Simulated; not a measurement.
# Honeycomb PAs monolayer in a perpendicular field, part 2 of 3

Aim: how the honeycomb PAs monolayer screens a field along its normal, and what the field does to its bands. A positive field points along +c.

Plane-wave DFT, PBE-D3(BJ), built-in PAW (the session's first sound run).

So far. Step 2 (Relaxing the slab): The lattice constant a goes from 3.440 to 3.423 Å.

## Step 3: Single point, field 0, start network

A sawtooth potential applies the field, turning back in the middle of the vacuum. With the dipole correction the typed value is the field outside the slab. The induced dipole is small, so the SCF threshold is tight.

The cell differs from the one that the last finished run ended in (c 33.620 → 19.324 Å).

The input, input.yaml:

```yaml
crystal:
  lattice:
    - [3.4232013092, 0.0, 0.0]
    - [-1.7116006546, 2.964579296, 0.0]
    - [0.0, 0.0, 19.3243882713]
  atoms:
    - { symbol: As, position: [0.6666666667, 0.3333333333, 0.4657327246] }
    - { symbol: P, position: [0.3333333333, 0.6666666667, 0.5342672754] }
kpoints:
  mp_grid: { grid: [18, 18, 1] }
  band_path:
    path: [[0, 0, 0], [0.5, 0, 0], [0.33333333, 0.33333333, 0], [0, 0, 0]]
    npoints: 16
hamiltonian:
  xc: pbe
  dispersion: d3bj
scf:
  occupations: { method: fermi_dirac, width: 0.02585 }
  convergence: { dr2_threshold: 1.0e-10 }
efield:
  axis: 3
  dipole_correction: true
  ramp_position: 0.97
  ramp_width: 0.06
  amplitude: 0
output:
  dos: { projected: true, e_range: [-6, 5] }
  bader: true
  write_potential: true
  write_density: true
  volumetric_format: npy
  elf: true
```

Started as:

```sh
dft run input.yaml --threads 2 --pin off --max-ram 3072MiB --backend cpu --events-out ev --progress --plain --runs-dir out
```

Numbers of over 12 decimals in the logs are rounded to 6 here.

What it wrote:

```text
[...]
Crystal: 2 atoms, lattice volume = 196.111 Å³
Basis set: ecut = 420 eV, 3857 PW (Γ)
Bands: 14, of which v1, the nominal top of the filled ones, is band 10 counted from 1 (9 counted from 0)
Symmetry: 6 space group operations
[...]
k-points: 37 of 324 (time reversal used)
[...]
SCF iter   1: F=—  HF=-5612.132258 eV  |F-HF|=—  |Δ(HF+E_count)|=         —  Δρ=1.44e-3  dr2=2.76e-2  ethr=1.77e-3  p=-0.007 e·Å  D=-6.60e-3 V/Å  ΔV_dip=0.13 eV  dr2_dipole=6.32e-3  V_vac-E_F(+/−)=4.92/4.79 eV  ⟨swp⟩=7.7  Hψ=3816  notcnv=0
efield: sawtooth ramp at fractional position 0.9700 (set: `efield.ramp_position`, or a place that a band, a saddle search or an elastic batch's reference lends), width 0.0600; the density the first Hamiltonian is built on has a dipole p = -0.007 e·Å; the dipole correction subtracts the counter field D = -6.60e-3 V/Å, which shifts the + side's vacuum level by +0.13 eV against the − side's; the planar-averaged density in the ramp window peaks in size at 3.9e-6 e/Å³
[...]
SCF iter   2: F=—  HF=-5612.161952 eV  |F-HF|=—  |Δ(HF+E_count)|=   2.97e-2  Δρ=3.62e-3  dr2=2.15e-1  ethr=1.38e-4  p=-0.066 e·Å  D=-6.06e-2 V/Å  ΔV_dip=1.17 eV  dr2_dipole=4.16e-2  V_vac-E_F(+/−)=5.40/4.23 eV  ⟨swp⟩=4.3  Hψ=1379  notcnv=0
[...]
SCF iter   9: F=-5612.131393 eV  HF=-5612.131393 eV  |F-HF|=5.28e-11  |Δ(HF+E_count)|=   1.31e-9  Δρ=1.20e-7  dr2=4.13e-11  ethr=1.00e-12  p=-0.028 e·Å  D=-2.60e-2 V/Å  ΔV_dip=0.50 eV  dr2_dipole=6.81e-13  V_vac-E_F(+/−)=5.08/4.58 eV  ⟨swp⟩=5.0  Hψ=1897  notcnv=0
SCF 1 converged in 9 iterations: F = -5612.131393 eV  dr2 = 4.13e-11
[...]
NSCF: frozen V_eff on 49 k-points
efield: sawtooth ramp at fractional position 0.9700 (kept from the solve that this one continues, or follows in the run), width 0.0600; the density the first Hamiltonian is built on has a dipole p = -0.028 e·Å; the dipole correction subtracts the counter field D = -2.60e-2 V/Å, which shifts the + side's vacuum level by +0.50 eV against the − side's; the planar-averaged density in the ramp window peaks in size at 2.0e-7 e/Å³
WARN: The output density's exchange-correlation potential varies sharply where the density is thin. Do not read a vacuum level from v_tot or v_xc, or from such a field of the output density. On a cell that repeats whose density bears no net charge and no dipole along the vacuum's axis use v_es (v_loc + v_h of the components); under efield.dipole_correction with no amplitude use v_es + v_field, which holds any externa [...]
SCF converged after 9 iterations
Free energy (F): -5612.131393 eV
[...]
Internal energy: -5612.131393 eV  (E = F + TS)
E sigma→0 (E₀):  -5612.131393 eV
Fermi energy:    -1.967894 eV
Dipole field:    D = -0.025993 V/Å  (p = -0.028170 e·Å, saw-weighted, corrected)
Work function:   Φ+ = 5.0847 eV   Φ− = 4.5824 eV
Levels:          The Fermi level and band energies are counted from a zero that moves with the ramp; work functions are not
[...]
--- Band table (eV; the first three rows and the last of 37) ---
  k-point 0: bands = [... 6 lower, -9.6265, -3.4069, -2.8373, -2.8373, 0.0172, 0.9384, 0.9384, 2.1248]
  k-point 1: bands = [... 6 lower, -9.6051, -3.3813, -3.2941, -2.9450, 0.3171, 0.9127, 1.0592, 2.1921]
  k-point 2: bands = [... 6 lower, -9.5498, -4.2272, -3.3088, -3.2197, 0.2211, 1.3563, 1.4108, 2.4065]
  k-point 36: bands = [... 6 lower, -12.3251, -7.7009, -4.8001, -4.7328, -0.8058, 2.1116, 2.2462, 5.4534]
--- Bader charges: 2 sites ---
  site symbol  charge [e]  shift [e]
     0     As      0.1621     0.0059
     1      P     -0.1621     0.0059
  estimated error of the sums over rays = 3.9e-4 e
```

Wall time 18 s (2 threads of Arm Neoverse V1, shared host); peak memory 0.45 GiB; 36 s of CPU time.

The column dr2 measures how far the density is from self-consistency, as an energy; F and HF (Harris–Foulkes) agree once it is small.

This step gave:

* gap on the k-mesh: 1.768 eV
* dipole along the normal: -0.02817 e·Å
* gap along the path: 1.774 eV
* smallest direct gap along the path: 2.194 eV
* step between the vacuum levels: 0.5023 eV
* ionisation energy, upper face: 5.954 eV
* electron affinity, upper face: 4.180 eV
* ionisation energy, lower face: 5.452 eV
* gap, the smaller of path and mesh: 1.768 eV

Running mean over a fixed 2.7 Å (it still follows the layers) of the planar mean; the ramp of the sawtooth is left out. Table of electron's electrostatic potential energy less the Fermi level by z:

```
z (Å)  electron's electrostatic potential energy less the Fermi level (eV)
  3.0                                                                 4.58
  3.5                                                                 4.58
  4.0                                                                 4.58
  4.5                                                                 4.58
  5.0                                                                 4.58
  5.5                                                                 4.56
  6.0                                                                 4.51
  6.5                                                                 4.31
  7.0                                                                 3.53
  7.5                                                                 2.13
  8.0                                                                0.629
  8.5                                                                -1.51
  9.0                                                                -4.18
  9.5                                                                -6.06
 10.0                                                                -5.65
 10.5                                                                -4.37
 11.0                                                                -2.50
 11.5                                                                0.146
 12.0                                                                 2.98
 12.5                                                                 4.53
 13.0                                                                 4.95
 13.5                                                                 5.05
 14.0                                                                 5.08
 14.5                                                                 5.08
 15.0                                                                 5.08
 15.5                                                                 5.08
 16.0                                                                 5.08
```

The density of states has structure finer than the step of the table below, so its rows give means over 0.2 eV, whole bins alone (the curve runs from -6 to 2.9 eV). Peaks (eV: height): -4.59: 3.86, -4.51: 4.11, -2.31: 2.80, -1.34: 3.37, -1.26: 5.07, -1.18: 6.04, 1.94: 3.49.

The density of states by energy, zero at the Fermi level of the run, which the smearing sets inside the gap; means over each step:

energy (eV), density of states (states/eV a cell) and a bar:
```
     -5.8       0.01 
     -5.6       0.33 ###
     -5.4       0.37 ###
     -5.2       0.40 ###
     -5.0       0.45 ####
     -4.8       1.14 #########
     -4.6       3.24 ###########################
     -4.4       1.65 ##############
     -4.2       0.65 #####
     -4.0       0.83 #######
     -3.8       1.00 ########
     -3.6       1.28 ###########
     -3.4       1.61 #############
     -3.2       1.21 ##########
     -3.0       1.32 ###########
     -2.8       0.86 #######
     -2.6       0.78 ######
     -2.4       1.66 ##############
     -2.2       1.73 ##############
     -2.0       1.36 ###########
     -1.8       1.24 ##########
     -1.6       1.28 ###########
     -1.4       1.78 ###############
     -1.2       3.64 ##############################
     -1.0       0.22 ##
     -0.8       0.01 
     -0.6       0.00 
     -0.4       0.00 
     -0.2       0.00 
      0.0       0.00 
      0.2       0.00 
      0.4       0.00 
      0.6       0.00 
      0.8       0.00 
      1.0       0.58 #####
      1.2       1.27 ##########
      1.4       1.33 ###########
      1.6       1.34 ###########
      1.8       1.73 ##############
      2.0       2.05 #################
      2.2       1.33 ###########
      2.4       0.88 #######
      2.6       0.78 ######
      2.8       1.51 ############
```

Projected DOS per atom over height of the atomic layer and energy from the Fermi level. Layers: As P from below.

Values in states/eV, 22 rows by 2 columns, each cell a mean:
```
0.52 0.48
0.49 0.56
0.83 0.93
0.59 0.63
0.38 0.40
0.00 0.00
0.00 0.00
0.00 0.00
0.00 0.00
0.11 0.14
1.17 1.45
0.56 0.67
0.76 0.90
0.45 0.53
0.55 0.58
0.70 0.73
0.51 0.52
0.40 0.41
1.24 1.24
0.24 0.24
0.19 0.18
0.04 0.04
```
Columns: height of the atomic layer (Å) from 9 to 10.3; rows upwards: energy from the Fermi level (eV) from -5.96 to 2.86.

The electronic bands at the labelled points (eV, zero at the Fermi level of the run, which the smearing sets inside the gap):

| point | band 7 | band 8 | band 9 | band 10 | band 11 | band 12 | band 13 | band 14 |
| --- | --- | --- | --- | --- | --- | --- | --- | --- |
| Γ | -7.66 | -1.44 | -0.87 | -0.87 | 1.99 | 2.91 | 2.91 | 4.09 |
| halfway | -7.62 | -4.42 | -2.13 | -1.17 | 1.12 | 3.87 | 4.01 | 5.05 |
| M | -9.83 | -4.24 | -2.92 | -2.40 | 1.18 | 2.42 | 4.05 | 5.47 |
| halfway | -9.89 | -4.88 | -3.43 | -2.37 | 1.90 | 3.16 | 3.66 | 5.98 |
| K | -10.36 | -5.73 | -2.83 | -2.76 | 1.16 | 4.08 | 4.21 | 7.42 |
| halfway | -7.77 | -4.43 | -3.34 | -1.14 | 2.22 | 3.02 | 4.47 | 5.41 |
| Γ | -7.66 | -1.44 | -0.87 | -0.87 | 1.99 | 2.91 | 2.91 | 4.09 |

The electronic bands as a text plot (rows in eV, shown from -8.9 to 4.1 only):

```
    3.8 |+     +++++++  +++++++++++++++++++++             +++   +
    3.3 |  ++++      +++           ++        ++     +++++    ++
    2.7 |+++            ++++      +            +++++     ++++++++
    2.2 |++++++             +++++++             ++++++++++++ ++++
    1.7 |      ++              ++  +++       +++
    1.1 |        ++++++++++++++       +++++++
    0.6 |
    0.0 |
   -0.5 |
   -1.0 |****  ******                              **************
   -1.6 |********    ****                      ****       *******
   -2.1 |   *    ****    ****   *****       ***          *  *
   -2.7 |    **      ***********     *******          *** **
   -3.2 |      *              **********  ***       **   *
   -3.7 |       *                            ***   *   **
   -4.3 |        ***      ********              *******
   -4.8 |           ******        ***          **
   -5.4 |                            **     ***
   -5.9 |                              *****
   -6.4 |
   -7.0 |
   -7.5 |***********                                *************
   -8.1 |           **                             *
   -8.6 |             ***                       ***
         Γ                   M           K                      Γ
```

Electrostatic potential energy in the ca plane at fractional y = 0.333, with atoms of As within 0.2 Å of it. With pseudopotentials it is smooth inside the atoms' cores, unlike the true potential.

Values in eV, 5 rows by 16 columns, each cell a mean:
```
  3   3   3   3   3   2  -4 -12  -7   1   3   3   3   3   3   3
  3   3   3   3   3   2  -8   2 -10   1   3   3   3   3   3   3
  3   3   3   3   3   2  -4 -11  -7   1   3   3   3   3   3   3
  3   3   3   3   3   2   1  -3  -5  -2   2   3   3   3   3   3
  3   3   3   3   3   2   1  -2  -5  -2   2   3   3   3   3   3
```
Columns run along c (16.0 Å, from fractional 0.09 to 0.91 of the cell; values clipped at the 3rd and 97th percentile), rows up along a (3.4 Å). Atoms in or near the plane, at fractional coordinates: As at (0.47, 0.67).

ELF in the ca plane at fractional y = 0.333, with atoms of As within 0.2 Å of it. It is the smooth field of the valence electrons, not physical close to the nuclei.

Ten even steps from '0' (0.00) to '9' (0.90), each cell a mean:
```
00000000000000247887666654321000000000000000
00000000000002579997445531100000000000000000
00000000000013689985324421000000000000000000
00000000000012589996324431000000000000000000
00000000000001368987656643110000000000000000
00000000000000124676667766542100000000000000
00000000000000000122346778875210000000000000
00000000000000000001235678886310000000000000
00000000000000012344556777764200000000000000
```
Columns run along c (16.0 Å, from fractional 0.09 to 0.91 of the cell), rows up along a (3.4 Å). Atoms in or near the plane, at fractional coordinates: As at (0.47, 0.67).

Valence density in the ca plane at fractional y = 0.333, with atoms of As within 0.2 Å of it. It is the smooth field of the valence electrons, not physical close to the nuclei.

Values in e/Å³, 5 rows by 16 columns, each cell a mean:
```
 0  0  0  0  0  0  0  2  0  0  0  0  0  0  0  0
 0  0  0  0  0  0  1 16  1  0  0  0  0  0  0  0
 0  0  0  0  0  0  0  3  0  0  0  0  0  0  0  0
 0  0  0  0  0  0  0  0  0  0  0  0  0  0  0  0
 0  0  0  0  0  0  0  0  0  0  0  0  0  0  0  0
```
Columns run along c (16.0 Å, from fractional 0.09 to 0.91 of the cell), rows up along a (3.4 Å). Atoms in or near the plane, at fractional coordinates: As at (0.47, 0.67).

The gap is 1.77 eV, with the valence edge 5.95 eV and the conduction edge 4.18 eV under the upper vacuum level.

## Step 4: Single point, field 0.1 V/Å

Edit input.yaml of step 3 so:

```diff
@@ -22,8 +22,6 @@
   dipole_correction: true
-  ramp_position: 0.97
-  ramp_width: 0.06
-  amplitude: 0
+  ramp_position: 0.9363
+  ramp_width: 0.1211
+  amplitude: 0.1
 output:
-  dos: { projected: true, e_range: [-6, 5] }
-  bader: true
   write_potential: true
@@ -31,2 +29 @@
   volumetric_format: npy
-  elf: true
```

What it wrote:

```text
[...]
Crystal: 2 atoms, lattice volume = 196.111 Å³
Basis set: ecut = 420 eV, 3857 PW (Γ)
Bands: 14, of which v1, the nominal top of the filled ones, is band 10 counted from 1 (9 counted from 0)
Symmetry: 6 space group operations
[...]
k-points: 37 of 324 (time reversal used)
[...]
--- Band table (eV; the first three rows and the last of 37) ---
  k-point 0: bands = [... 6 lower, -9.6252, -3.4054, -2.8358, -2.8358, 0.0130, 0.9398, 0.9398, 1.9135]
  k-point 1: bands = [... 6 lower, -9.6038, -3.3795, -3.2930, -2.9435, 0.3120, 0.9134, 1.0606, 1.9803]
  k-point 2: bands = [... 6 lower, -9.5485, -4.2259, -3.3073, -3.2182, 0.2198, 1.3577, 1.3943, 2.2008]
  k-point 36: bands = [... 6 lower, -12.3229, -7.6995, -4.8034, -4.7259, -0.8043, 2.1082, 2.2482, 5.4453]
[key lines of the parts left out:]
SCF converged after 11 iterations
Free energy (F): -5612.129665 eV
Fermi energy:    -1.966970 eV
Dipole field:    D = -0.005884 V/Å  (p = -0.006377 e·Å, saw-weighted, corrected)
```

Run time: 8.7 s. Hardware: 2 threads; peak memory 0.42 GiB; 17 s of CPU time.

The dipole is -0.00638 e·Å, 0.0218 e·Å from its value without field, and the gap 1.767 eV.

## Step 5: Single point, field -0.1 V/Å

Edit input.yaml of step 4 so:

```diff
@@ -24,3 +24,3 @@
   ramp_width: 0.1211
-  amplitude: 0.1
+  amplitude: -0.1
 output:
```

What it wrote:

```text
[...]
Crystal: 2 atoms, lattice volume = 196.111 Å³
Basis set: ecut = 420 eV, 3857 PW (Γ)
Bands: 14, of which v1, the nominal top of the filled ones, is band 10 counted from 1 (9 counted from 0)
Symmetry: 6 space group operations
[...]
k-points: 37 of 324 (time reversal used)
[...]
--- Band table (eV; the first three rows and the last of 37) ---
  k-point 0: bands = [... 6 lower, -9.6260, -3.4068, -2.8370, -2.8370, 0.0223, 0.9388, 0.9388, 2.2237]
  k-point 1: bands = [... 6 lower, -9.6046, -3.3817, -3.2931, -2.9447, 0.3228, 0.9134, 1.0597, 2.2904]
  k-point 2: bands = [... 6 lower, -9.5493, -4.2268, -3.3087, -3.2193, 0.2237, 1.3567, 1.4210, 2.4973]
  k-point 36: bands = [... 6 lower, -12.3254, -7.7004, -4.7948, -4.7378, -0.8054, 2.1167, 2.2457, 5.4589]
[key lines of the parts left out:]
SCF converged after 11 iterations
Free energy (F): -5612.135298 eV
Fermi energy:    -1.967065 eV
Dipole field:    D = -0.046082 V/Å  (p = -0.049943 e·Å, saw-weighted, corrected)
```

The job ended after 8.9 s (2 threads; peak memory 0.42 GiB; 17 s of CPU time).

The dipole is -0.0499 e·Å, -0.0218 e·Å from its value without field, and the gap 1.769 eV.

## Step 6: Single point, field 0.2 V/Å

Edit input.yaml of step 5 so:

```diff
@@ -24,3 +24,3 @@
   ramp_width: 0.1211
-  amplitude: -0.1
+  amplitude: 0.2
 output:
```

What it wrote:

```text
[...]
Crystal: 2 atoms, lattice volume = 196.111 Å³
Basis set: ecut = 420 eV, 3857 PW (Γ)
Bands: 14, of which v1, the nominal top of the filled ones, is band 10 counted from 1 (9 counted from 0)
Symmetry: 6 space group operations
[...]
k-points: 37 of 324 (time reversal used)
[...]
--- Band table (eV; the first three rows and the last of 37) ---
  k-point 0: bands = [... 6 lower, -9.6268, -3.4071, -2.8373, -2.8373, 0.0046, 0.9383, 0.9383, 1.6429]
  k-point 1: bands = [... 6 lower, -9.6054, -3.3811, -3.2947, -2.9450, 0.3021, 0.9102, 1.0591, 1.7104]
  k-point 2: bands = [... 6 lower, -9.5500, -4.2276, -3.3090, -3.2197, 0.2150, 1.3561, 1.3590, 1.9493]
  k-point 36: bands = [... 6 lower, -12.3236, -7.7011, -4.8097, -4.7220, -0.8058, 2.1016, 2.2470, 5.4296]
[key lines of the parts left out:]
SCF converged after 11 iterations
Free energy (F): -5612.130119 eV
Fermi energy:    -1.969071 eV
Dipole field:    D = 0.014263 V/Å  (p = 0.015458 e·Å, saw-weighted, corrected)
```

Wall time 8.8 s (2 threads); peak memory 0.42 GiB.

The dipole is 0.0155 e·Å, 0.0436 e·Å from its value without field, and the gap 1.765 eV.

## Step 7: Single point, field -0.2 V/Å

Edit input.yaml of step 6 so:

```diff
@@ -24,3 +24,3 @@
   ramp_width: 0.1211
-  amplitude: 0.2
+  amplitude: -0.2
 output:
```

What it wrote:

```text
[...]
Crystal: 2 atoms, lattice volume = 196.111 Å³
Basis set: ecut = 420 eV, 3857 PW (Γ)
Bands: 14, of which v1, the nominal top of the filled ones, is band 10 counted from 1 (9 counted from 0)
Symmetry: 6 space group operations
[...]
k-points: 37 of 324 (time reversal used)
[...]
--- Band table (eV; the first three rows and the last of 37) ---
  k-point 0: bands = [... 6 lower, -9.6284, -3.4100, -2.8396, -2.8396, 0.0235, 0.9363, 0.9363, 2.0695]
  k-point 1: bands = [... 6 lower, -9.6070, -3.3856, -3.2949, -2.9473, 0.3245, 0.9107, 1.0572, 2.1301]
  k-point 2: bands = [... 6 lower, -9.5517, -4.2293, -3.3116, -3.2219, 0.2230, 1.3543, 1.4219, 2.3164]
  k-point 36: bands = [... 6 lower, -12.3288, -7.7028, -4.7924, -4.7457, -0.8079, 2.1186, 2.2421, 5.4573]
[key lines of the parts left out:]
SCF converged after 11 iterations
Free energy (F): -5612.141381 eV
Fermi energy:    -1.969234 eV
Dipole field:    D = -0.066161 V/Å  (p = -0.071704 e·Å, saw-weighted, corrected)
```

Elapsed: 8.8 s, on 2 threads; peak memory 0.42 GiB.

The dipole is -0.0717 e·Å, -0.0435 e·Å from its value without field, and the gap 1.770 eV.

(Continued in part 3 of 3.)

[Logs are printed without paths, hosts, clocks, repeated set-up lines and the standing remarks that a program may print on its own settings, such as how far it seeks lower states.]

[Hosts, paths, dates, database ids (printed as entryN), source tags and the programs' standing remarks are cut or masked in the printed files.]

[Maps of the electrostatic potential energy from the program leave out the sawtooth potential of an applied field or a dipole correction, so their vacuum need not be flat; planar profiles and work functions include it.]

[The density of states shown here was stored with 400 of the rows of the run's finer table, so its peaks can read low, often by over a quarter, or be missed, and its means over a window can be off by a tenth or more.]
